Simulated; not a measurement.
Records of electronic-structure calculations. Some values are withheld and marked by numbers in brackets.

**Lattice dynamics of (KF)1(LiCl)3 [001] superlattice, started as rocksalt type**

It takes space group P4/mmm (No. 123, tetragonal). Conventional cell: a = 3.513 Å, b = 3.513 Å, c = 10.789 Å, α = 90.00°, β = 90.00°, γ = 90.00°. Nearest to Cl lie 5 Li at 2.46 to 2.48 Å and 1 K at 2.93 Å. Cl has 6 Li at 2.48 to 2.49 Å nearest. Nearest to F lie 4 K at 2.48 Å. K has 4 F at 2.48 Å and 2 Cl at 2.93 Å nearest. Li has 5 Cl at 2.48 to 2.49 Å nearest. Li has 6 Cl at 2.46 to 2.48 Å nearest. Farther neighbours and most contacts between anions are not listed.

```xyz
8
Lattice="2.4837 2.4837 0.0000 -2.4837 2.4837 0.0000 0.0000 0.0000 10.7887" Properties=species:S:1:pos:R:3 pbc="T T T"
Cl    0.0000    0.0000    2.9329
Cl    0.0000    2.4837    5.3944
Cl    0.0000    0.0000    7.8558
F     0.0000    2.4837    0.0000
K     0.0000    0.0000    0.0000
Li    0.0000    2.4837    2.9052
Li    0.0000    0.0000    5.3944
Li    0.0000    2.4837    7.8836
```

| Quantity | Value |
| --- | --- |
| method | DFT LDA, scalar-relativistic, plane waves, PAW |
| program | unnamed code |
| settings of one run | cutoff 420 eV, 8×8×2 k-mesh, fixed occupations |
| cost | 1 run, 2.9 min in all on 4 threads of Arm Neoverse V2, shared host (the runs of this entry) |
| notes | The structure was built from a prototype and need not be the compound’s stable phase. The starting cell was built on a prototype and not taken from a measurement, so the phase need not exist. These are harmonic frequencies at zero temperature: anharmonic shifts, linewidths and thermal expansion are left out. |
| space group (within 0.01 Å) | P4/mmm |
| volume per atom | 16.6 Å³ |
| gap on the k-mesh | 5.95 eV |
| highest optical mode at the zone centre (no LO-TO term) | [1] |
| top of the zone-centre spectrum with the field | 414 cm⁻¹ |
| lowest optical zone-centre mode | [2] |
| mean high-frequency dielectric constant | 2.77 |
| largest Born charge (third of the trace) | -1.27 e |
| imaginary modes at Γ (the only wavevector solved) | yes |

Q: Give the missing entries.

[1] highest optical mode at the zone centre (no LO-TO term) ((KF)1(LiCl)3 [001] superlattice, started as rocksalt type): 329 cm⁻¹. Without the field, the optical modes at Γ span -161 to 329 cm⁻¹ (negative means imaginary).
[2] lowest optical zone-centre mode ((KF)1(LiCl)3 [001] superlattice, started as rocksalt type): -161 cm⁻¹. A zone-centre mode is imaginary (161.0i cm⁻¹), so this structure is not a minimum of the energy.

[Logs are printed without paths, hosts, clocks, repeated set-up lines and the standing remarks that a program may print on its own settings, such as how far it seeks lower states.]

[Hosts, paths, dates, database ids (printed as entryN), source tags and the programs' standing remarks are cut or masked in the printed files.]
